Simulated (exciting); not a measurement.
# ZnGeO3: the O K edge from the Bethe–Salpeter equation

Aim: the O K absorption edge of ZnGeO3 with the electron–hole interaction treated explicitly, and what each term of the kernel does.

Main program and level: exciting sodium; X-ray absorption, core-level Bethe-Salpeter equation, exchange and statically screened direct term, Tamm-Dancoff, all-electron LAPW+lo LDA.

### Step 1. Starting point

The structure is trigonal, space group R-3 (No. 148). Conventional cell: a = 5.045 Å, b = 5.045 Å, c = 14.083 Å, α = 90.00°, β = 90.00°, γ = 120.00°. Nearest to Ge lie 6 O at 1.90 to 1.96 Å. Nearest to Zn lie 6 O at 2.02 to 2.34 Å. Nearest to O lie 2 Ge at 1.90 to 1.96 Å and 2 Zn at 2.02 to 2.34 Å. Farther neighbours and most contacts between anions are not listed.

Coordinates:

```cif
data_structure
_symmetry_space_group_name_H-M 'R-3:H'
_symmetry_Int_Tables_number 148
_cell_length_a 5.0454
_cell_length_b 5.0454
_cell_length_c 14.0826
_cell_angle_alpha 90.000
_cell_angle_beta 90.000
_cell_angle_gamma 120.000
_cell_volume 310.46
loop_
_atom_site_label
_atom_site_type_symbol
_atom_site_symmetry_multiplicity
_atom_site_Wyckoff_symbol
_atom_site_fract_x
_atom_site_fract_y
_atom_site_fract_z
_atom_site_occupancy
Ge1 Ge 6 c 0.00000 0.00000 0.15635 1
Zn1 Zn 6 c 0.33333 0.66667 0.03503 1
O1 O 18 f 0.95595 0.65135 0.09042 1
```

Differences between curves are given as r.m.s. difference over r.m.s. height.

### Step 2. Ground state

The species files are the program's own, with muffin-tin radii set in the input.

The input, input.xml:

```
<input>
  <title>ZnGeO3</title>
  <structure speciespath="." autormt="false" epslat="1.0e-5">
    <crystal>
      <basevect>4.7671893832 2.7523380738 8.8707542300</basevect>
      <basevect>-4.7671893832 2.7523380738 8.8707542300</basevect>
      <basevect>0.0000000000 -5.5046761473 8.8707542300</basevect>
    </crystal>
    <species speciesfile="Ge.xml" rmt="2.020">
      <atom coord="0.8436530000 0.8436530000 0.8436530000"/>
      <atom coord="0.1563470000 0.1563470000 0.1563470000"/>
    </species>
    <species speciesfile="Zn.xml" rmt="2.124">
      <atom coord="0.6316330000 0.6316330000 0.6316330000"/>
      <atom coord="0.3683670000 0.3683670000 0.3683670000"/>
    </species>
    <species speciesfile="O.xml" rmt="1.465">
      <atom coord="0.2141820000 0.9536280000 0.5609330000"/>
      <atom coord="0.5609330000 0.2141820000 0.9536280000"/>
      <atom coord="0.9536280000 0.5609330000 0.2141820000"/>
      <atom coord="0.4390670000 0.7858180000 0.0463720000"/>
      <atom coord="0.7858180000 0.0463720000 0.4390670000"/>
      <atom coord="0.0463720000 0.4390670000 0.7858180000"/>
    </species>
  </structure>
  <groundstate do="fromscratch" xctype="LDA_PW" ngridk="3 3 3" rgkmax="6.5" gmaxvr="14" nempty="8" swidth="0.001" maxscl="100" epsengy="1e-5"/>
</input>
```

Command:

```bash
> OMP_NUM_THREADS=1 mpirun -n 2 exciting
```

Numbers of over 12 decimals in the logs are rounded to 6 here.

The program printed:

```text
EXCITING SODIUM started
********************************************************************************
* Ground-state run starting from atomic densities                              *
********************************************************************************
+ Starting initialization                                                      +
[... lattice and species ...]
 Spin treatment                             :    spin-unpolarised
 Number of Bravais lattice symmetries       :      12
[...]
valence-band maximum at    2      0.3333  0.0000  0.0000
     conduction-band minimum at    1      0.0000  0.0000  0.0000
+ Self-consistent loop stopped                                                 +
 STATE.OUT is written
********************************************************************************
* Groundstate module stopped                                                   *
********************************************************************************
 Total time spent (seconds)                 :       180.62
| EXCITING SODIUM stopped                                                      =
[key lines of the parts left out:]
Total energy                               :     -8228.29629594
Fermi energy                               :         0.19579104
```

Run time: 3 min. Hardware: 2 MPI ranks of Arm Neoverse V1, shared host.

The mesh shows a gap of 2.04 eV. Core levels (Dirac, from the valence top):

| atom | level | energy (eV) |
| --- | --- | --- |
| Ge | 2s1/2 | -1362.5 |
| Ge | 2p1/2 | -1212.5 |
| Ge | 2p3/2 | -1180.7 |
| Ge | 3s1/2 | -161.4 |
| Ge | 3p1/2 | -112.0 |
| Ge | 3p3/2 | -107.7 |
| Zn | 2s1/2 | -1149.3 |
| Zn | 2p1/2 | -1012.6 |
| Zn | 2p3/2 | -988.8 |
| Zn | 3s1/2 | -122.2 |
| O | 1s1/2 | -500.4 |

### Step 3. A richer basis for the empty states

Each species file gets more local orbitals, built from u and its energy derivative at 0.15 Ha and u at 0.9 Ha.

input.xml is that of step 2.

The input, SPECIES.xml, added lines:

```
<lo l="L">  <!-- L = 0, 1, 2 -->
  <wf matchingOrder="0" trialEnergy="0.1500" searchE="false"/>
  <wf matchingOrder="1" trialEnergy="0.1500" searchE="false"/>
  <wf matchingOrder="0" trialEnergy="0.9000" searchE="false"/>
</lo>
```

Command:

```bash
> OMP_NUM_THREADS=1 mpirun -n 2 exciting
```

The program printed:

```text
EXCITING SODIUM started
********************************************************************************
* Ground-state run starting from atomic densities                              *
********************************************************************************
+ Starting initialization                                                      +
[... lattice and species ...]
 Spin treatment                             :    spin-unpolarised
 Number of Bravais lattice symmetries       :      12
[...]
valence-band maximum at    2      0.3333  0.0000  0.0000
     conduction-band minimum at    1      0.0000  0.0000  0.0000
+ Self-consistent loop stopped                                                 +
 STATE.OUT is written
********************************************************************************
* Groundstate module stopped                                                   *
********************************************************************************
 Total time spent (seconds)                 :       191.80
| EXCITING SODIUM stopped                                                      =
[key lines of the parts left out:]
Total energy                               :     -8228.29963136
Fermi energy                               :         0.19639705
```

Run time: 3.2 min. Hardware: 2 MPI ranks.

Against the first ground state the total energy moves by -9 meV an atom and the gap by 0.00 eV.

### Step 4. Screening, kernels and BSE for O atom 5

The absorber has 1 Ge at 1.90 Å, 1 Ge at 1.96 Å, 1 Zn at 2.02 Å and 1 Zn at 2.34 Å (4-fold, site symmetry 1).

Edit input.xml of step 3 so:

```diff
@@ -25,3 +25,20 @@
   </structure>
-  <groundstate do="fromscratch" xctype="LDA_PW" ngridk="3 3 3" rgkmax="6.5" gmaxvr="14" nempty="8" swidth="0.001" maxscl="100" epsengy="1e-5"/>
+  <groundstate do="skip" xctype="LDA_PW" ngridk="3 3 3" rgkmax="6.5" gmaxvr="14" nempty="8" swidth="0.001" maxscl="100" epsengy="1e-5"/>
+  <xs xstype="BSE" ngridk="3 3 3" ngridq="3 3 3" vkloff="0.097 0.273 0.493" rgkmax="6.5" nempty="40" gqmax="3" lmaxapwwf="5" lmaxemat="2" broad="0.01654" tevout="true">
+    <energywindow intv="18.022 19.639" points="439"/>
+    <screening screentype="full" nempty="66"/>
+    <BSE xas="true" xasspecies="3" xasatom="1" xasedge="K" bsetype="singlet" nstlxas="1 36"/>
+    <qpointset>
+      <qpoint>0 0 0</qpoint>
+    </qpointset>
+    <plan>
+      <doonly task="xsgeneigvec"/>
+      <doonly task="writepmatxs"/>
+      <doonly task="scrgeneigvec"/>
+      <doonly task="scrwritepmat"/>
+      <doonly task="screen"/>
+      <doonly task="scrcoulint"/>
+      <doonly task="exccoulint"/>
+    </plan>
+  </xs>
 </input>
```

The input, input.xml for the last start (plan only):

```
  <plan>
    <doonly task="bse"/>
  </plan>
```

Command:

```bash
> OMP_NUM_THREADS=1 mpirun -n 2 exciting
> OMP_NUM_THREADS=2 exciting
```

The program printed:

```text
| EXCITING SODIUM started for task xsgeneigvec ( 301)                          =
One-shot GS runs for BSE calculations
One-shot GS runs for k+qmt/2 grids
Info(xsgeneigvec): Generating eigenvectors for Q-point      1
Info(xsgeneigvec): Generation of eigenvectors finished
| EXCITING SODIUM started for task writepmatxs ( 320)                          =
Info(writepmatxs): Momentum matrix elements finished
| EXCITING SODIUM started for task scrgeneigvec ( 401)                         =
One-shot GS runs for BSE calculations
One-shot GS runs for k+qmt/2 grids
[...]
Info(setup_bse_block): Setting up RR part of hamiltonian
Info(setup_bse_block): Singlet spin state
Info(bse): Diagonalizing RR Hamiltonian (TDA)
Info(bse): Invoking Lapack routine ZHEEVR
      1944 eigen solutions found in the interval:
         i1=       1 i2=    1944
Info(bse): Writing excition energies and oscillator strengths to text file.
Info(makespectrum_dist): Making spectrum using formula for coupling with time reversed AR basis.
Info(makespectrum_dist): Using formalism for vanishing momentum transfer.
Info(writederived): Writing quantities derived from the macroscopic dielectric function.
Info(bselauncher): Spectrum finished for iqmt=  1
Info(bselauncher): All done for BSE type singlet
```

It took 29 min on 2 MPI ranks.

Wall time by task: xsgeneigvec 53 s, writepmatxs 14 s, scrgeneigvec 53 s, scrwritepmat 12 s, screen 7.3 min, scrcoulint 8 min, exccoulint 11 min, bse 9.6 s.

The O K spectrum of O atom 5 (energy from the Kohn–Sham onset, core level to the lowest empty state found on the meshes used, 502.40 eV; the ground-state mesh sets it, and the shifted mesh has its lowest transition 0.63 eV above it; Im ε scaled to the maximum of the singlet run; cut below the end of the band set):

```csv
E (eV),isotropic,ε ⊥ c,ε ∥ c
-3.0,0.02,0.02,0.02
-2.5,0.03,0.03,0.02
-2.0,0.03,0.04,0.03
-1.5,0.04,0.05,0.04
-1.0,0.06,0.06,0.05
-0.5,0.10,0.10,0.09
0.0,0.17,0.18,0.15
0.5,0.34,0.36,0.28
1.0,0.63,0.70,0.48
1.5,1.00,1.11,0.76
2.0,0.79,0.76,0.85
2.5,0.65,0.64,0.66
3.0,0.53,0.56,0.47
3.5,0.45,0.47,0.41
4.0,0.34,0.37,0.29
4.5,0.29,0.32,0.25
5.0,0.36,0.35,0.36
5.5,0.48,0.48,0.49
6.0,0.55,0.54,0.57
6.5,0.59,0.58,0.60
7.0,0.69,0.70,0.68
7.5,0.72,0.70,0.76
8.0,0.62,0.60,0.65
8.5,0.50,0.50,0.50
9.0,0.40,0.41,0.39
9.5,0.32,0.32,0.33
10.0,0.25,0.24,0.27
10.5,0.18,0.17,0.19
11.0,0.14,0.14,0.14
11.5,0.12,0.12,0.12
12.0,0.14,0.14,0.14
12.5,0.16,0.16,0.16
13.0,0.14,0.13,0.15
13.5,0.12,0.12,0.12
14.0,0.10,0.10,0.10
14.5,0.09,0.10,0.08
15.0,0.10,0.11,0.08
15.5,0.11,0.12,0.09
16.0,0.11,0.12,0.10
16.5,0.09,0.09,0.09
17.0,0.09,0.08,0.10
17.5,0.10,0.09,0.12
18.0,0.11,0.10,0.12
18.5,0.10,0.10,0.12
19.0,0.10,0.09,0.11
19.5,0.09,0.09,0.10
20.0,0.09,0.09,0.10
```

Maxima (height): 1.5 eV (1.00), 7.3 eV (0.73) and 12.4 eV (0.16).

The Hamiltonian has 1944 rows. The lowest groups of eigenvalues and the brightest ones, on the scale above (the program counts from the shifted mesh's onset, 0.63 eV higher). Core spinors bring spin-forbidden partners, so dark means forbidden by spin or by symmetry, and the shifted mesh splits states that symmetry would keep together:

```csv
energy (eV),states within 10 meV,relative strength
0.012,2,0.038
0.647,2,0.14
0.817,2,0.17
1.057,2,0.094
1.332,1,dark
1.345,1,0.23
1.453,1,1.00
1.614,1,0.21
1.805,2,0.16
1.817,2,0.16
2.206,2,0.17
```

### Step 5. Independent particles

Edit input.xml of step 4 so:

```diff
@@ -29,3 +29,3 @@
     <screening screentype="full" nempty="66"/>
-    <BSE xas="true" xasspecies="3" xasatom="1" xasedge="K" bsetype="singlet" nstlxas="1 36"/>
+    <BSE xas="true" xasspecies="3" xasatom="1" xasedge="K" bsetype="IP" nstlxas="1 36"/>
     <qpointset>
@@ -34,9 +34,3 @@
     <plan>
-      <doonly task="xsgeneigvec"/>
-      <doonly task="writepmatxs"/>
-      <doonly task="scrgeneigvec"/>
-      <doonly task="scrwritepmat"/>
-      <doonly task="screen"/>
-      <doonly task="scrcoulint"/>
-      <doonly task="exccoulint"/>
+      <doonly task="bse"/>
     </plan>
```

Command:

```bash
> OMP_NUM_THREADS=2 exciting
```

The program printed:

```text
| EXCITING SODIUM started for task bse ( 445)                                  =
Info(bselauncher): Init time:    1.217624
Info(bselauncher): Setting up and diagonalizing BSE Hamiltonian.
Info(bselauncher): Using momentum transfer vectors from list :   1 to  1
Info(bselauncher): Distributing qmt-points over   1 processes.
Info(bselauncher): BSE type: IP
Info(bselauncher): Momentum transfer list index: iqmt=  1
Info(bselauncher): Momentum transfer: vqmtl=   0.000   0.000   0.000
Info(bse): Inspecting occupations...
Info(setranges_modxs): Number of non-reduced k-points:       27
[...]
highest unoccupied state:  86
  Opening gap with a scissor of:      0.000/H      0.000/eV
Info(select_transitions): Number of participating transitions:    1944
Info(bse): Selecting transitions...
Info(bse):bsegap (eV):   503.032194
Info(bse): IP requested, nothing much to do
Info(bse): Writing excition energies and oscillator strengths to text file.
Info(makespectrum_dist): Making spectrum using formula for coupling with time reversed AR basis.
Info(makespectrum_dist): Using formalism for vanishing momentum transfer.
Info(writederived): Writing quantities derived from the macroscopic dielectric function.
Info(bselauncher): Spectrum finished for iqmt=  1
Info(bselauncher): All done for BSE type IP
```

The job ended after 3 s (2 threads).

Maxima (height): 3.5 eV (0.53), 4.4 eV (0.48), 10.0 eV (0.90), 13.4 eV (0.28) and 16.7 eV (0.17); 1 lower ones aren't listed. The spectrum differs from the singlet run by 81 % r.m.s. Moving the earlier curve by +2.4 eV leaves 35 %. The highest maximum lies at 10.0 eV (0.90), against 1.5 eV (1.00).

### Step 6. Exchange alone

Edit input.xml of step 5 so:

```diff
@@ -29,3 +29,3 @@
     <screening screentype="full" nempty="66"/>
-    <BSE xas="true" xasspecies="3" xasatom="1" xasedge="K" bsetype="IP" nstlxas="1 36"/>
+    <BSE xas="true" xasspecies="3" xasatom="1" xasedge="K" bsetype="RPA" nstlxas="1 36"/>
     <qpointset>
```

Command:

```bash
> OMP_NUM_THREADS=2 exciting
```

The program printed:

```text
| EXCITING SODIUM started for task bse ( 445)                                  =
Info(bselauncher): Init time:    1.218485
Info(bselauncher): Setting up and diagonalizing BSE Hamiltonian.
Info(bselauncher): Using momentum transfer vectors from list :   1 to  1
Info(bselauncher): Distributing qmt-points over   1 processes.
Info(bselauncher): BSE type: RPA
Info(bselauncher): Momentum transfer list index: iqmt=  1
Info(bselauncher): Momentum transfer: vqmtl=   0.000   0.000   0.000
Info(bse): Inspecting occupations...
Info(setranges_modxs): Number of non-reduced k-points:       27
[...]
Info(setup_bse_block): Setting up RR part of hamiltonian
Info(setup_bse_block): Using RPA approximation
Info(bse): Diagonalizing RR Hamiltonian (TDA)
Info(bse): Invoking Lapack routine ZHEEVR
      1944 eigen solutions found in the interval:
         i1=       1 i2=    1944
Info(bse): Writing excition energies and oscillator strengths to text file.
Info(makespectrum_dist): Making spectrum using formula for coupling with time reversed AR basis.
Info(makespectrum_dist): Using formalism for vanishing momentum transfer.
Info(writederived): Writing quantities derived from the macroscopic dielectric function.
Info(bselauncher): Spectrum finished for iqmt=  1
Info(bselauncher): All done for BSE type RPA
```

Run time: 10 s. Hardware: 2 threads.

Maxima (height): 3.5 eV (0.51), 4.4 eV (0.46), 10.1 eV (0.91), 13.4 eV (0.29) and 16.7 eV (0.18); 1 lower ones aren't listed. The spectrum differs from the independent-particle run by 4 % r.m.s.

### Step 7. Local-field cutoff

Changed against the first singlet run: cutoff of the kernels (bohr⁻¹) from 3 to 1.5.

Edit input.xml of step 6 so:

```diff
@@ -26,6 +26,6 @@
   <groundstate do="skip" xctype="LDA_PW" ngridk="3 3 3" rgkmax="6.5" gmaxvr="14" nempty="8" swidth="0.001" maxscl="100" epsengy="1e-5"/>
-  <xs xstype="BSE" ngridk="3 3 3" ngridq="3 3 3" vkloff="0.097 0.273 0.493" rgkmax="6.5" nempty="40" gqmax="3" lmaxapwwf="5" lmaxemat="2" broad="0.01654" tevout="true">
+  <xs xstype="BSE" ngridk="3 3 3" ngridq="3 3 3" vkloff="0.097 0.273 0.493" rgkmax="6.5" nempty="40" gqmax="1.5" lmaxapwwf="5" lmaxemat="2" broad="0.01654" tevout="true">
     <energywindow intv="18.022 19.639" points="439"/>
     <screening screentype="full" nempty="66"/>
-    <BSE xas="true" xasspecies="3" xasatom="1" xasedge="K" bsetype="RPA" nstlxas="1 36"/>
+    <BSE xas="true" xasspecies="3" xasatom="1" xasedge="K" bsetype="singlet" nstlxas="1 36"/>
     <qpointset>
@@ -34,3 +34,6 @@
     <plan>
-      <doonly task="bse"/>
+      <doonly task="xsgeneigvec"/>
+      <doonly task="screen"/>
+      <doonly task="scrcoulint"/>
+      <doonly task="exccoulint"/>
     </plan>
```

The input, input.xml for the last start (plan only):

```
  <plan>
    <doonly task="bse"/>
  </plan>
```

Command:

```bash
> OMP_NUM_THREADS=1 mpirun -n 2 exciting
> OMP_NUM_THREADS=2 exciting
```

The program printed:

```text
| EXCITING SODIUM started for task xsgeneigvec ( 301)                          =
One-shot GS runs for BSE calculations
One-shot GS runs for k+qmt/2 grids
Info(xsgeneigvec): Generating eigenvectors for Q-point      1
Info(xsgeneigvec): Generation of eigenvectors finished
| EXCITING SODIUM started for task screen ( 430)                               =
Info(screenlauncher): Calculating screening for unshifted q-grid.
Info(screenlauncher): Number of q points:       6
Info(screenlauncher): lowest (partially)  unoccupied state:     51
[...]
Info(setup_bse_block): Setting up RR part of hamiltonian
Info(setup_bse_block): Singlet spin state
Info(bse): Diagonalizing RR Hamiltonian (TDA)
Info(bse): Invoking Lapack routine ZHEEVR
      1944 eigen solutions found in the interval:
         i1=       1 i2=    1944
Info(bse): Writing excition energies and oscillator strengths to text file.
Info(makespectrum_dist): Making spectrum using formula for coupling with time reversed AR basis.
Info(makespectrum_dist): Using formalism for vanishing momentum transfer.
Info(writederived): Writing quantities derived from the macroscopic dielectric function.
Info(bselauncher): Spectrum finished for iqmt=  1
Info(bselauncher): All done for BSE type singlet
```

It took 11 min on 2 MPI ranks.

These settings are cheaper. Against the singlet run the r.m.s. difference is 8 %. The highest maximum lies at 1.5 eV (0.92), against 1.5 eV (1.00). The first bright state moves from 0.65 to 0.68 eV. The kernels miss the short-range part of the Coulomb interaction, its components above their cutoff.

```
E (eV)  first run  this run
  -3.0       0.02      0.02
  -2.0       0.03      0.03
  -1.0       0.06      0.05
   0.0       0.17      0.15
   1.0       0.63      0.53
   2.0       0.79      0.75
   3.0       0.53      0.52
   4.0       0.34      0.35
   5.0       0.36      0.34
   6.0       0.55      0.54
   7.0       0.69      0.71
   8.0       0.62      0.67
   9.0       0.40      0.46
  10.0       0.25      0.28
  11.0       0.14      0.15
  12.0       0.14      0.15
  13.0       0.14      0.14
  14.0       0.10      0.11
  15.0       0.10      0.11
  16.0       0.11      0.12
  17.0       0.09      0.09
  18.0       0.11      0.11
  19.0       0.10      0.10
  20.0       0.09      0.10
```

(Continued in part 2 of 2.)

[Banner, clock and machine lines of the logs are left out without a mark of their own.]

[Logs are printed without paths, hosts, clocks, repeated set-up lines and the standing remarks that a program may print on its own settings, such as how far it seeks lower states.]

[Hosts, paths, dates, database ids (printed as entryN), source tags and the programs' standing remarks are cut or masked in the printed files.]
